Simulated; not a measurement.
# Quasiparticle gap of TeMoS (1T monolayer (Janus)), part 2 of 2

Aim: the quasiparticle gap of TeMoS (1T monolayer (Janus)), starting from PBE.

PBE, then G0W0 on it, plane waves, PAW. Known limits of the many-body steps: finite bands, screening cutoff and k mesh; no spin-orbit coupling in G0W0; screening cutoff under 40 eV in some runs; crude mesh.

So far. Step 2 (Bands along the symmetry lines): Over mesh and path the gap is 0.274 eV, from k = (0.333, 0.333, 0.000) to k = (0.267, 0.267, 0.000). The least direct gap found is 0.430 eV, at k = (0.267, 0.267, 0.000). The program's warnings for this run: xc potential rough in thin density. Step 3 (G0W0 on the 6×6×1 mesh): Over all 7 irreducible mesh points the G0W0 gap is 0.608 eV, from k = (0.333, 0.333, 0.000) to k = (0.167, 0.167, 0.000). The PBE gap of this run on the mesh is 0.458 eV.

In doubt: masses and optical values from hybrid runs of this build are listed as unsure (in some of the runs), which bears on the screening that GW takes from such a start.

## Step 4: Spin-orbit coupling

This run has two-component orbitals with spin-orbit coupling.

This step: DFT, PBE with spin-orbit coupling, plane waves, PAW; PAW set soft_1.

File input.yaml:

```yaml
crystal:
  lattice:
    - [3.3210968775, 0.0, 0.0]
    - [-1.6605484387, 2.8761542643, 0.0]
    - [0.0, 0.0, 30.2]
  atoms:
    - { symbol: Mo, position: [0.0, 0.0, 0.5091389458] }
    - { symbol: S, position: [0.3333333333, 0.6666666667, 0.557704859] }
    - { symbol: Te, position: [0.6666666667, 0.3333333333, 0.442295141] }
  periodic: [true, true, false]
kpoints:
  mp_grid: { grid: [9, 9, 1] }
  band_path:
    path:
      - [0, 0, 0]
      - [0.5, 0, 0]
      - [0.3333333333333, 0.3333333333333, 0]
      - [0, 0, 0]
    npoints: 10
hamiltonian:
  xc: pbe
  pseudopotentials: { kind: paw_fr, paw: { folder: soft_1 } }
scf:
  occupations: { method: fermi_dirac, width: 0.02 }
  n_extra_bands: 10
magnetization:
  noncollinear: true
  spin_orbit: true
output:
  eigenvalues: true
```

Run with:

```bash
$ dft run input.yaml --threads 4 --pin off --max-ram 17510MiB --backend cpu --events-out ev --progress --plain --runs-dir out
```

Numbers of over 12 decimals in the logs are rounded to 6 here.

The log of the run:

```text
[...]
non-collinear run that drives no moment, with spin-orbit: no starting moment large enough to seed its density (crystal.atoms[].spin), no starting occupations that ask for one, no magnetisation constraint and no magnetic field, so the semilocal B_xc is pinned to zero
Crystal: 3 atoms, lattice volume = 288.470 Å³
Basis set: ecut = 420 eV, 5741 PW (Γ)
Bands: 46, of which v1, the nominal top of the filled ones, is band 36 counted from 1 (35 counted from 0)
Symmetry: 6 space group operations + 6 with time reversal
[...]
k-points: 12 of 81 (time reversal used)
Projection manifold: j_resolved (fully-relativistic pseudo-atomic orbitals)
[...]
SCF iter   1: F=—  HF=-12844.269252 eV  |F-HF|=—  |Δ(HF+E_count)|=         —  Δρ=3.12e-2  dr2=5.76e0  dr2_m=0.00e0 (ungated)  ethr=3.10e-3  |M|=0.00e0 ∫|m|=0.00e0 μB  |m|>n=0.0e0 m-floor=0.0e0 τ_xc=0.0e0  β_m=1.00  ⟨swp⟩=19.0  Hψ=4773  notcnv=0
[...]
spin=Noncollinear: LDOS preconditioning applied to the charge; magnetization (m_x, m_y, m_z) channels mix plain (no charge-response kernel on spin).
SCF iter   2: F=—  HF=-12844.595404 eV  |F-HF|=—  |Δ(HF+E_count)|=   3.26e-1  Δρ=4.00e-2  dr2=1.24e1  dr2_m=0.00e0 (ungated)  ethr=3.10e-3  |M|=0.00e0 ∫|m|=0.00e0 μB  |m|>n=0.0e0 m-floor=0.0e0 τ_xc=0.0e0  β_m=0.62  ⟨swp⟩=5.2  Hψ=1628  notcnv=0  defer=38
[...]
SCF iter  11: F=-12843.112226 eV  HF=-12843.112226 eV  |F-HF|=9.19e-10  |Δ(HF+E_count)|=   2.03e-8  Δρ=8.42e-7  dr2=1.41e-9  dr2_m=0.00e0 (ungated)  ethr=2.78e-10  |M|=0.00e0 ∫|m|=0.00e0 μB  |m|>n=0.0e0 m-floor=0.0e0 τ_xc=0.0e0  ⟨swp⟩=20.8  Hψ=2858  notcnv=0
SCF 1 converged in 11 iterations: F = -12843.112226 eV  dr2 = 1.41e-9
[...]
SCF converged after 11 iterations
Magnetization: |M| = 0.0000 μB,  M = (+0.0000, +0.0000, +0.0000) μB
Absolute magnetization: 0.0000 μB (∫|m|)
  site 0: m = (+0.0000, +0.0000, +0.0000) μB, |m| = 0.0000 μB  (R = 1.00 Å)
  site 1: m = (+0.0000, +0.0000, +0.0000) μB, |m| = 0.0000 μB  (R = 1.00 Å)
  site 2: m = (+0.0000, +0.0000, +0.0000) μB, |m| = 0.0000 μB  (R = 1.15 Å)
Free energy (F): -12843.112226 eV
[...]
Internal energy: -12843.112208 eV  (E = F + TS)
E sigma→0 (E₀):  -12843.112217 eV
Entropy (-TS):   -0.000018 eV (-0.006 meV/atom)
Fermi energy:    -4.613172 eV
[...]
--- Band table (eV; the first three rows and the last of 12) ---
  k-point 0: bands = [... 32 lower, -5.3243, -5.3243, -5.1115, -5.1115, -3.6397, -3.6397, -3.2680, -3.2680, ... 6 higher]
  k-point 1: bands = [... 32 lower, -5.5448, -5.5079, -5.2098, -5.1872, -3.7781, -3.7460, -3.2488, -3.2236, ... 6 higher]
  k-point 2: bands = [... 32 lower, -5.7299, -5.6889, -5.5033, -5.4987, -4.2242, -4.2230, -3.2989, -3.2691, ... 6 higher]
  k-point 11: bands = [... 32 lower, -7.8991, -7.8939, -4.8276, -4.7346, -4.2160, -4.1291, -3.9138, -3.9092, ... 6 higher]
  ° read free of the cell's end (the report's vacuum.weakly_bound_levels)
```

The job ended after 33 s (4 threads of Arm Neoverse V1, shared host; peak memory 1.3 GiB; 2.1 min of CPU time).

Numbers from this step:

- filled bands: 36
- gap: 0.2168 eV
- valence top at: K
- conduction bottom at: k = (0.267, 0.267, 0.000)
- least direct gap: 0.3804 eV
- cell height: 30.2 Å
- thickness between outer atoms: 3.485 Å
- ionisation potential (top face): 5.403 eV
- electron affinity (top face): 5.187 eV

Over mesh and path the gap is 0.217 eV, from k = (0.333, 0.333, 0.000) to k = (0.267, 0.267, 0.000). The least direct gap found is 0.380 eV, at k = (0.267, 0.267, 0.000). PBE+SOC against PBE: 0.217 − 0.274 = −0.057 eV. The runs also differ in mesh (6×6×1 and 9×9×1), so how much of this comes from spin-orbit coupling alone is not known.

## Step 5: Side by side

Each gap is the least one over the points named; times are wall times on shared hosts, not benchmarks. A G0W0 time includes the run's own self-consistent start. Rows marked * are further runs, not shown as steps, whose inputs differ from the G0W0 step on the same start in the columns given; solver thresholds can differ too.

```csv
level,mesh,"files, cutoff","bands summed, screening",points,gap (eV),valence top,conduction bottom,least direct gap (eV),time
PBE,6×6×1,"soft_1 PAW, 420 eV",-,mesh and path,0.274,"(0.333, 0.333, 0.000)","(0.267, 0.267, 0.000)",0.430,4.2 s
PBE+SOC,9×9×1,"soft_1 PAW, 420 eV",-,mesh and path,0.217,"(0.333, 0.333, 0.000)","(0.267, 0.267, 0.000)",0.380,33 s
G0W0@PBE*,6×6×1,"soft_1 PAW, 420 eV","109, 27 eV",all 7 irreducible mesh points,0.564,"(0.333, 0.333, 0.000)","(0.167, 0.167, 0.000)",0.741,24 s
G0W0@PBE*,6×6×1,"soft_1 PAW, 420 eV","277, 54 eV",all 7 irreducible mesh points,0.584,"(0.333, 0.333, 0.000)","(0.167, 0.167, 0.000)",0.792,93 s
G0W0@PBE,6×6×1,"soft_1 PAW, 420 eV","577, 90 eV",all 7 irreducible mesh points,0.608,"(0.333, 0.333, 0.000)","(0.167, 0.167, 0.000)",0.790,7.6 min
G0W0@PBE*,9×9×1,"soft_1 PAW, 420 eV","277, 54 eV",all 12 irreducible mesh points,0.498,"(0.333, 0.333, 0.000)","(0.222, 0.222, 0.000)",0.793,4.9 min
G0W0@PBE*,3×3×1,"soft_1 PAW, 420 eV","277, 54 eV",all 3 irreducible mesh points,0.659,"(0.333, 0.333, 0.000)","(0.000, 0.333, 0.000)",0.669,24 s
```

## Step 6: Summary of results

| Property | Result |
| --- | --- |
| PBE gap over mesh and path | 0.274 eV, from k = (0.333, 0.333, 0.000) to k = (0.267, 0.267, 0.000) |
| G0W0@PBE gap over all 7 irreducible mesh points | 0.608 eV, from k = (0.333, 0.333, 0.000) to k = (0.167, 0.167, 0.000) |
| PBE+SOC gap over mesh and path | 0.217 eV |
| GW settings | 6×6×1 mesh, 559 empty bands, screening to 90 eV, PAW set soft_1 files |
| known limits | finite bands, screening cutoff and k mesh; no spin-orbit coupling in G0W0; screening cutoff under 40 eV in some runs; crude mesh |

In words: Over all 7 irreducible mesh points the G0W0 gap is 0.608 eV, from k = (0.333, 0.333, 0.000) to k = (0.167, 0.167, 0.000). The PBE gap of this run on the mesh is 0.458 eV. The two states that bound the G0W0 gap lie that far apart at the start, so the correction of the gap is 0.608 − 0.458 = +0.150 eV. The valence state moves by −4.655 − (−4.781) = +0.126 eV and the conduction state by −4.047 − (−4.323) = +0.276 eV, on the run's own scale; with 109 bands the edge states move by +0.692 and +0.797 eV, so the split between the edges depends on the bands and cutoff. Over mesh and path, PBE puts the conduction bottom at k = (0.267, 0.267, 0.000), where no G0W0 correction was computed. The G0W0 gap over the whole zone is therefore not known from this run; at its settings it can only be equal to or under the 0.608 eV found, and no correction is carried over from another point. For the start itself the gap is 0.274 eV over mesh and path and 0.458 eV on the mesh of the G0W0 run, in runs that differ in occupations. From 109 bands and 27 eV to 577 bands and 90 eV the gap moves by 0.608 − 0.564 = +0.044 eV (rung by rung 0.564, 0.584, 0.608 eV); bands and screening cutoff rise together, so their parts are not told apart. A line in one over the bands through the two highest rungs gives 0.608 + (0.608 − 0.584) × 277 / (577 − 277) = 0.630 eV, and through the pair below 0.584 + (0.584 − 0.564) × 109 / (277 − 109) = 0.597 eV. From the gaps as printed the two differ by 0.033 eV, at the edge of the 0.030 eV asked, so no limit is taken and it is not known. With the 9×9×1 mesh in place of the 6×6×1 mesh and all else as in the G0W0@PBE row with 277 bands, the gap differs by 0.498 − 0.584 = −0.086 eV, and that of the start by 0.366 − 0.458 = −0.092 eV; an edge lies at another k point, so this need not be the shift of one pair of states. With the 3×3×1 mesh in place of the 6×6×1 mesh and all else as in the G0W0@PBE row with 277 bands, the gap differs by 0.659 − 0.584 = +0.075 eV, and that of the start by 0.644 − 0.458 = +0.186 eV; an edge lies at another k point, so this need not be the shift of one pair of states. G0W0 on other starts in this series, not shown as steps and not all at these settings: 0.694 eV on HSE06 (6×6×1, soft_1 PAW, 277 bands, 54 eV). PBE+SOC against PBE: 0.217 − 0.274 = −0.057 eV. The runs also differ in mesh (6×6×1 and 9×9×1), so how much of this comes from spin-orbit coupling alone is not known. What spin-orbit coupling does to the G0W0 levels was not computed, so no sum with the G0W0 gap is formed. For the G0W0 step: the program marks 5 of the 28 corrected levels as in doubt (Z under floor), neither edge state among them. The G0W0 runs are scalar-relativistic. G0W0 is shown with one set of atomic data (soft_1 PAW), so the error from the files is not known here. A screening cutoff under 40 eV is crude: G0W0@PBE with 109 bands at 27 eV. The 3×3×1 mesh is crude for this cell: the images of its supercell lie only 10 Å apart. Failed or unusable runs on PBE in this series, left out of the table: G0W0@PBE (6×6×1 mesh, soft_1 PAW files, 420 eV, 1027 empty bands) reached its time limit after 25 min.

[Paths, hosts, dates, memory and timing lines, banners, echoed tables and standing remarks are left out of the program output.]

[Logs are printed without paths, hosts, clocks, repeated set-up lines and the standing remarks that a program may print on its own settings, such as how far it seeks lower states.]

[Runs of the session that timed out or met a known fault of the program may be left out.]

[Cells called generated may have been cut or substituted from an entry of the Crystallography Open Database or the Materials Project.]

[Hosts, paths, dates, database ids (printed as entryN), source tags and the programs' standing remarks are cut or masked in the printed files.]
